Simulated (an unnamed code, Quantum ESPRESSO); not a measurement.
# Gate doping of 1T-ZnF2, 1 layer, part 7 of 8

Aim: where the induced charge goes and how the bands change when 1T-ZnF2, 1 layer is doped by a gate.

Quantum ESPRESSO 7.5; plane-wave DFT, PBE, GBRV ultrasoft pseudopotentials; geometry by the unnamed code with PAW datasets.

So far. Step 14 (Bands along a path: charge 0.0309 e against a gate): Along this path the valence top lies at Γ and the conduction bottom at Γ. The valence levels at Γ and M lie only 0.03 eV apart, so strain, functional or spin-orbit coupling can change their order. Step 19 (Band structure: charge 0.0618 e against a gate): Along this path the valence top lies at Γ and the conduction bottom at Γ.

**21. Projected density of states**

Level of this step: projected DOS under the gate (Quantum ESPRESSO).

Projections on atomic orbitals tell which layers and orbitals hold the states near the zero of energy.

The input, pdos.in:

```
&projwfc
  prefix = 'g3'
  outdir = './out'
  filpdos = 'pdos'
  Emin = -10.42
  Emax = -4.42
  DeltaE = 0.04
  ngauss = 0
  degauss = 0.005
/
```

On the command line:

```bash
OMP_NUM_THREADS=1 mpirun -n 4 projwfc.x -in pdos.in > pdos.out
```

The log of the run:

```text
[banner, memory and clock lines left out]
Program PROJWFC v.7.5 starts

          URL

     ./out/g3.save/

     IMPORTANT: XC functional enforced from input :
     Exchange-correlation= PBE
                           (   1   4   3   4   0   0   0)
     Any further DFT definition will be discarded
     Please, verify this is what you really want

     Adding charged plate to compensate the charge of the system - add_gatefield
     see PRB 89, 245406 (2014), works only for 2D systems perpendicular to z
                                i.e. 3rd lattice vector is (0,0,c)

        prefactor of the potential in [Ha a.u.]:     0.012478
               position of the gate within cell:     0.24091
         ion-gate + gate-gate contribution to the total energy:     7.395392
                         gate-gate contribution:     0.005847

        Adding potential to prevent charge spilling into region of the gate
        Potential is linearly increased and decreased within the first/last eopreg of block_size
        block_size =  0.16615 in units of unit cell length
        block_height =  2.00000 in Ry

     negative rho (up, down):  7.828E-04 0.000E+00

     Adding external electric field

     Computed dipole along edir(3) :
        Dipole                0.5923 Ry au,          1.5054 Debye
        Dipole field          0.0053 Ry au,

        Potential amp.       -0.4736 Ry
        Total length         45.0400 bohr

     Gaussian broadening (read from input): ngauss,degauss=   0    0.005000

     Calling projwave ....
     one sub-group per band group will be used

     linear algebra parallelized on   4 procs

  Problem Sizes
  natomwfc =           21
  nx       =           11
  nbnd     =           23
  nkstot   =           37
  npwx     =         1598
  nkb      =           34

     Atomic states used for projection
     (read from pseudopotential files):

     state #   1: atom   1 (F  ), wfc  1 (l=0 m= 1)
     state #   2: atom   1 (F  ), wfc  2 (l=1 m= 1)
     state #   3: atom   1 (F  ), wfc  2 (l=1 m= 2)
     state #   4: atom   1 (F  ), wfc  2 (l=1 m= 3)
     state #   5: atom   2 (Zn ), wfc  1 (l=0 m= 1)
     state #   6: atom   2 (Zn ), wfc  2 (l=1 m= 1)
     state #   7: atom   2 (Zn ), wfc  2 (l=1 m= 2)
     state #   8: atom   2 (Zn ), wfc  2 (l=1 m= 3)
     state #   9: atom   2 (Zn ), wfc  3 (l=2 m= 1)
     state #  10: atom   2 (Zn ), wfc  3 (l=2 m= 2)
     state #  11: atom   2 (Zn ), wfc  3 (l=2 m= 3)
     state #  12: atom   2 (Zn ), wfc  3 (l=2 m= 4)
     state #  13: atom   2 (Zn ), wfc  3 (l=2 m= 5)
     state #  14: atom   2 (Zn ), wfc  4 (l=0 m= 1)
     state #  15: atom   2 (Zn ), wfc  5 (l=1 m= 1)
     state #  16: atom   2 (Zn ), wfc  5 (l=1 m= 2)
     state #  17: atom   2 (Zn ), wfc  5 (l=1 m= 3)
     state #  18: atom   3 (F  ), wfc  1 (l=0 m= 1)
     state #  19: atom   3 (F  ), wfc  2 (l=1 m= 1)
     state #  20: atom   3 (F  ), wfc  2 (l=1 m= 2)
     state #  21: atom   3 (F  ), wfc  2 (l=1 m= 3)

[... projections of each state ...]
Lowdin Charges:

     Atom #   1: total charge =   7.3758, s =  1.8312,
     Atom #   1: total charge =   7.3758, p =  5.5446, pz=  1.9041, px=  1.8202, py=  1.8202,
     Atom #   1: total charge =   7.3758, d =  0.0000, dz2=  0.0000, dxz=  0.0000, dyz=  0.0000, dx2-y2=  0.0000, dxy=  0.0000,
     Atom #   2: total charge =  19.1093, s =  2.4126,
     Atom #   2: total charge =  19.1093, p =  6.7233, pz=  2.1969, px=  2.2632, py=  2.2632,
     Atom #   2: total charge =  19.1093, d =  9.9735, dz2=  1.9980, dxz=  1.9932, dyz=  1.9932, dx2-y2=  1.9946, dxy=  1.9946,
     Atom #   3: total charge =   7.3996, s =  1.8302,
     Atom #   3: total charge =   7.3996, p =  5.5694, pz=  1.9154, px=  1.8270, py=  1.8270,
     Atom #   3: total charge =   7.3996, d =  0.0000, dz2=  0.0000, dxz=  0.0000, dyz=  0.0000, dx2-y2=  0.0000, dxy=  0.0000,
     Spilling Parameter:   0.0016
```

Read from the output:

| Quantity | Value |
| --- | --- |
| spilling of the projection | 0.0016 |

The density of states has structure finer than the step of the table below, so its rows give means over 0.2 eV, whole bins alone (the curve runs from -3.00 to 3.04 eV). Peaks (eV: height): -2.60: 5.77, -2.04: 7.13, -1.52: 7, -1.00: 3.3, -0.40: 10.5.

Gaussian width 0.005 Ry. The density of states by energy, zero at the Fermi level; means over each step:

```
energy (eV)  density of states (states/eV a cell)
       -2.8                                  3.33
       -2.6                                  5.16
       -2.4                                  3.82
       -2.2                                  4.37
       -2.0                                  5.53
       -1.8                                  3.47
       -1.6                                  5.51
       -1.4                                  3.37
       -1.2                                  1.89
       -1.0                                  2.44
       -0.8                                 0.123
       -0.6                                  2.99
       -0.4                                  8.75
       -0.2                                  7.44
        0.0                                 0.791
        0.2                                2.1e-5
```

Projected DOS an atom over height of the atomic layer and energy from the Fermi level. Columns are the atomic layers from the bottom up.

Values in states/eV, 22 rows by 3 columns, each cell a mean:
```
0.00 0.00 0.00
0.00 0.00 0.00
0.00 0.00 0.00
0.00 0.00 0.00
0.00 0.00 0.00
0.00 0.00 0.00
0.00 0.00 0.00
0.00 0.00 0.00
0.00 0.00 0.00
0.00 0.00 0.00
0.00 0.00 0.00
1.95 1.40 1.35
3.65 2.05 2.51
0.69 0.43 0.40
0.95 0.09 0.67
0.89 0.20 0.83
1.95 0.72 2.34
1.22 1.00 1.42
1.50 2.15 1.74
1.04 1.72 1.00
0.69 3.34 0.81
0.20 3.15 0.22
```
Columns: height of the atomic layer (Å) from 11.1 to 13.0; rows upwards: energy from the Fermi level (eV) from -3.00 to 3.04.

The atomic orbitals miss 0.2 % of the occupied states; for empty states the projections can miss much more.

On so few k points the sharp peaks and dips of the DOS are largely sampling.

**22. Ground state, with degauss = 0.002**

A sensitivity test on the input.

The input, g1.w0.in:

```
&control
  prefix = 'g1.w0'
  outdir = './out'
  pseudo_dir = './pseudo'
  calculation = 'scf'
  tprnfor = .true.
  tefield = .true.
  dipfield = .true.
  gate = .true.
/
&system
  ibrav = 0
  nat = 3
  ntyp = 2
  ecutwfc = 40
  ecutrho = 200
  occupations = 'smearing'
  smearing = 'fd'
  degauss = 0.002
  edir = 3
  emaxpos = 0.228915
  eopreg = 0.01
  eamp = 0.0
  zgate = 0.240915
  block = .true.
  block_1 = 0.157841
  block_2 = 0.323989
  block_height = 2.0
  tot_charge = 0.0103
  nbnd = 23
/
&electrons
  conv_thr = 1e-07
  mixing_beta = 0.4
  electron_maxstep = 120
  mixing_mode = 'local-TF'
/
ATOMIC_SPECIES
  F   18.9984  f_pbe_v1.4.uspp.F.UPF
  Zn  65.3800  zn_pbe_v1.uspp.F.UPF
CELL_PARAMETERS angstrom
  3.17212205224709 -0.00000000000000 0.00000000000000
  -1.58606102612354 2.74713828115081 0.00000000000000
  0.00000000000000 0.00000000000000 24.07486515440000
ATOMIC_POSITIONS crystal
  F   0.666666666667 0.333333333333 0.459264699855
  Zn  0.000000000000 -0.000000000000 0.500000083733
  F   0.333333333333 0.666666666667 0.540735216412
K_POINTS automatic
  18 18 1 0 0 0
```

On the command line:

```bash
OMP_NUM_THREADS=1 mpirun -n 4 pw.x -nk 4 -in g1.w0.in > g1.w0.out
```

The log of the run:

```text
[banner, memory and clock lines left out]
Program PWSCF v.7.5 starts
[citation notice left out]

[...]
Message from routine setup:
[...]
bravais-lattice index     =            0
     lattice parameter (alat)  =       5.9944  a.u.
     unit-cell volume          =    1415.7640 (a.u.)^3
     number of atoms/cell      =            3
     number of atomic types    =            2
     number of electrons       =        33.99
     number of Kohn-Sham states=           23
     kinetic-energy cutoff     =      40.0000  Ry
     charge density cutoff     =     200.0000  Ry
     scf convergence threshold =      1.0E-07
     mixing beta               =       0.4000
     number of iterations used =            8  local-TF  mixing
     Exchange-correlation= SLA  PW   PBE  PBE
                           (   1   4   3   4   0   0   0)

[...]
PseudoPot. # 1 for F  read from file:
     ./pseudo/f_pbe_v1.4.uspp.F.UPF
     Pseudo is Ultrasoft, Zval =  7.0
     Generated by new atomic code, or converted to UPF format
     Using radial grid of  799 points,  4 beta functions with:
                l(1) =   0
                l(2) =   0
                l(3) =   1
                l(4) =   1
     Q(r) pseudized with  8 coefficients,  rinner =    0.950   0.950   0.950

     PseudoPot. # 2 for Zn read from file:
     ./pseudo/zn_pbe_v1.uspp.F.UPF
     Pseudo is Ultrasoft, Zval = 20.0
     Generated by new atomic code, or converted to UPF format
     Using radial grid of  943 points,  6 beta functions with:
                l(1) =   0
                l(2) =   0
                l(3) =   1
                l(4) =   1
                l(5) =   2
                l(6) =   2
     Q(r) pseudized with  8 coefficients,  rinner =    1.100   1.100   1.100
                                                       1.100   1.100

     atomic species   valence    mass     pseudopotential
     F                 7.00    18.99840     F ( 1.00)
     Zn               20.00    65.38000     Zn( 1.00)

      6 Sym. Ops. (no inversion) found

                                    s                        frac. trans.

      isym =  1     identity

 cryst.   s( 1) = (     1          0          0      )
                  (     0          1          0      )
                  (     0          0          1      )

 cart.    s( 1) = (  1.0000000 -0.0000000  0.0000000 )
                  (  0.0000000  1.0000000  0.0000000 )
                  (  0.0000000  0.0000000  1.0000000 )

      isym =  2     120 deg rotation - cryst. axis [0,0,1]

 cryst.   s( 2) = (     0          1          0      )
                  (    -1         -1          0      )
                  (     0          0          1      )

 cart.    s( 2) = ( -0.5000000 -0.8660254  0.0000000 )
                  (  0.8660254 -0.5000000  0.0000000 )
                  (  0.0000000  0.0000000  1.0000000 )

      isym =  3     120 deg rotation - cryst. axis [0,0,-1]

 cryst.   s( 3) = (    -1         -1          0      )
                  (     1          0          0      )
                  (     0          0          1      )

 cart.    s( 3) = ( -0.5000000  0.8660254  0.0000000 )
                  ( -0.8660254 -0.5000000  0.0000000 )
                  (  0.0000000  0.0000000  1.0000000 )

      isym =  4     inv. 180 deg rotation - cart. axis [1,0,0]

 cryst.   s( 4) = (    -1          0          0      )
                  (     1          1          0      )
                  (     0          0          1      )

 cart.    s( 4) = ( -1.0000000  0.0000000  0.0000000 )
                  (  0.0000000  1.0000000  0.0000000 )
                  (  0.0000000  0.0000000  1.0000000 )

      isym =  5     inv. 180 deg rotation - cryst. axis [0,1,0]

 cryst.   s( 5) = (     1          1          0      )
                  (     0         -1          0      )
                  (     0          0          1      )

 cart.    s( 5) = (  0.5000000  0.8660254  0.0000000 )
                  (  0.8660254 -0.5000000  0.0000000 )
                  (  0.0000000  0.0000000  1.0000000 )

      isym =  6     inv. 180 deg rotation - cryst. axis [1,1,0]

 cryst.   s( 6) = (     0         -1          0      )
                  (    -1          0          0      )
                  (     0          0          1      )

 cart.    s( 6) = (  0.5000000 -0.8660254  0.0000000 )
                  ( -0.8660254 -0.5000000  0.0000000 )
                  (  0.0000000  0.0000000  1.0000000 )

[...]
number of k points=    37  Fermi-Dirac smearing, width (Ry)=  0.0020
[...]
Dense  grid:    67879 G-vectors     FFT dimensions: (  27,  27, 216)

     Smooth grid:    48195 G-vectors     FFT dimensions: (  25,  25, 192)

     Adding charged plate to compensate the charge of the system - add_gatefield
     see PRB 89, 245406 (2014), works only for 2D systems perpendicular to z
                                i.e. 3rd lattice vector is (0,0,c)

        prefactor of the potential in [Ha a.u.]:     0.002080
               position of the gate within cell:     0.24091
         ion-gate + gate-gate contribution to the total energy:     1.230941
                         gate-gate contribution:     0.000162

        Adding potential to prevent charge spilling into region of the gate
        Potential is linearly increased and decreased within the first/last eopreg of block_size
[...]
total energy              =    -557.88116349 Ry
     estimated scf accuracy    <       0.00030441 Ry

     iteration #  6     ecut=    40.00 Ry     beta= 0.40
[...]
[...]
------------------
[...]
negative rho (up, down):  2.421E-03 0.000E+00

[...]
Dipole                0.1120 Ry au,          0.2847 Debye
[...]
total energy              =    -557.88117773 Ry
     estimated scf accuracy    <       0.00005109 Ry

[...]
iteration # 12     ecut=    40.00 Ry     beta= 0.40
[...]
[...]
------------------
[...]
negative rho (up, down):  9.304E-04 0.000E+00

[...]
Dipole                0.1005 Ry au,          0.2555 Debye
[...]
total energy              =    -557.88114226 Ry
     estimated scf accuracy    <       0.00000113 Ry

     iteration # 13     ecut=    40.00 Ry     beta= 0.40
[...]
[...]
------------------
[...]
negative rho (up, down):  8.627E-04 0.000E+00

[...]
Dipole                0.0996 Ry au,          0.2532 Debye
[...]
total energy              =    -557.88114226 Ry
     estimated scf accuracy    <       0.00000054 Ry

     iteration # 14     ecut=    40.00 Ry     beta= 0.40
[...]
[...]
------------------
[...]
negative rho (up, down):  8.051E-04 0.000E+00

[...]
Dipole                0.0992 Ry au,          0.2521 Debye
[...]
total energy              =    -557.88114223 Ry
     estimated scf accuracy    <       0.00000014 Ry

     iteration # 15     ecut=    40.00 Ry     beta= 0.40
[...]
[...]
------------------
[...]
negative rho (up, down):  7.719E-04 0.000E+00

[...]
Dipole                0.0987 Ry au,          0.2509 Debye
[...]
End of self-consistent calculation

          k = 0.0000 0.0000 0.0000 (  5995 PWs)   bands (ev):

  -128.7800 -83.0172 -82.9769 -82.9769 -27.9980 -27.2495 -11.2572 -11.2572
   -11.1205  -9.8105  -9.8105  -8.6915  -8.4119  -8.4119  -8.1066  -6.9764
    -6.9764  -2.4103   0.9784   1.7779   2.2288   2.9429   3.8996

     occupation numbers
     1.0000   1.0000   1.0000   1.0000   1.0000   1.0000   1.0000   1.0000
     1.0000   1.0000   1.0000   1.0000   1.0000   1.0000   1.0000   0.9336
     0.9336   0.0000   0.0000   0.0000   0.0000   0.0000   0.0000

          k = 0.0000 0.0642 0.0000 (  5957 PWs)   bands (ev):

  -128.7800 -83.0172 -82.9770 -82.9769 -27.9862 -27.2501 -11.2547 -11.2439
   -11.1026  -9.8335  -9.8254  -8.7996  -8.4163  -8.3729  -8.0846  -7.0287
    -6.9849  -2.3003   1.0558   1.8410   2.2917   3.0020   3.9522

     occupation numbers
     1.0000   1.0000   1.0000   1.0000   1.0000   1.0000   1.0000   1.0000
     1.0000   1.0000   1.0000   1.0000   1.0000   1.0000   1.0000   0.9897
     0.9505   0.0000   0.0000   0.0000   0.0000   0.0000   0.0000

[...]
the Fermi energy is    -6.9045 ev

!    total energy              =    -557.88114228 Ry
     estimated scf accuracy    <       0.00000006 Ry
     smearing contrib. (-TS)   =      -0.00010598 Ry
     internal energy E=F+TS    =    -557.88103630 Ry

     The total energy is F=E-TS. E is the sum of the following terms:
     one-electron contribution =   -3248.07105733 Ry
     hartree contribution      =    1624.13303101 Ry
     xc contribution           =     -61.01834675 Ry
     ewald contribution        =    1125.84430905 Ry
     electric field correction =       0.00008651 Ry
     gate field correction     =       1.23094121 Ry

     convergence has been achieved in  15 iterations

     Forces acting on atoms (cartesian axes, Ry/au):

     atom    1 type  1   force =     0.00000000    0.00000000    0.00182731
     atom    2 type  2   force =     0.00000000    0.00000000   -0.00273850
     atom    3 type  1   force =     0.00000000    0.00000000    0.00091119
     The non-local contrib.  to forces
     atom    1 type  1   force =     0.00000000    0.00000000    0.85144605
     atom    2 type  2   force =    -0.00000000    0.00000000    0.02070059
     atom    3 type  1   force =     0.00000000   -0.00000000   -0.82232204
     The ionic contribution  to forces
     atom    1 type  1   force =    -0.00000000    0.00000000  -54.44907119
     atom    2 type  2   force =    -0.00000000    0.00000000    0.00012188
     atom    3 type  1   force =     0.00000000   -0.00000000   54.44894931
     The local contribution  to forces
     atom    1 type  1   force =    -0.00000000    0.00000000   53.62812091
     atom    2 type  2   force =     0.00000000    0.00000000    0.05106196
     atom    3 type  1   force =     0.00000000   -0.00000000  -53.60170097
     The core correction contribution to forces
     atom    1 type  1   force =     0.00000000    0.00000000    0.00000000
     atom    2 type  2   force =     0.00000000    0.00000000    0.00000000
     atom    3 type  1   force =     0.00000000    0.00000000    0.00000000
     The Hubbard contrib.    to forces
     atom    1 type  1   force =     0.00000000    0.00000000    0.00000000
     atom    2 type  2   force =     0.00000000    0.00000000    0.00000000
     atom    3 type  1   force =     0.00000000    0.00000000    0.00000000
     The SCF correction term to forces
     atom    1 type  1   force =    -0.00000000   -0.00000000    0.00010036
     atom    2 type  2   force =    -0.00000002   -0.00000000    0.00060951
     atom    3 type  1   force =     0.00000001    0.00000000    0.00000968

     Gate contribution to forces:
     atom    1 type  1   force =     0.00000000    0.00000000   -0.01640050
     atom    2 type  2   force =     0.00000000    0.00000000   -0.04008138
     atom    3 type  1   force =     0.00000000    0.00000000   -0.01165647

     Total force =     0.003416     Total SCF correction =     0.000618
     SCF correction compared to forces is large: reduce conv_thr to get better values

[...]
```

The Fermi energy comes to -6.904 eV against -6.787 eV, on pw.x's own zeros, which move with the slab's dipole; no bands were compared.

(Part 7 of 8 ends here.)

[Logs are printed without paths, hosts, clocks, repeated set-up lines and the standing remarks that a program may print on its own settings, such as how far it seeks lower states.]

[Hosts, paths, dates, database ids (printed as entryN), source tags and the programs' standing remarks are cut or masked in the printed files.]

[Maps of the electrostatic potential energy from the unnamed code leave out the sawtooth potential of an applied field or a dipole correction, so their vacuum need not be flat; planar profiles and work functions include it.]
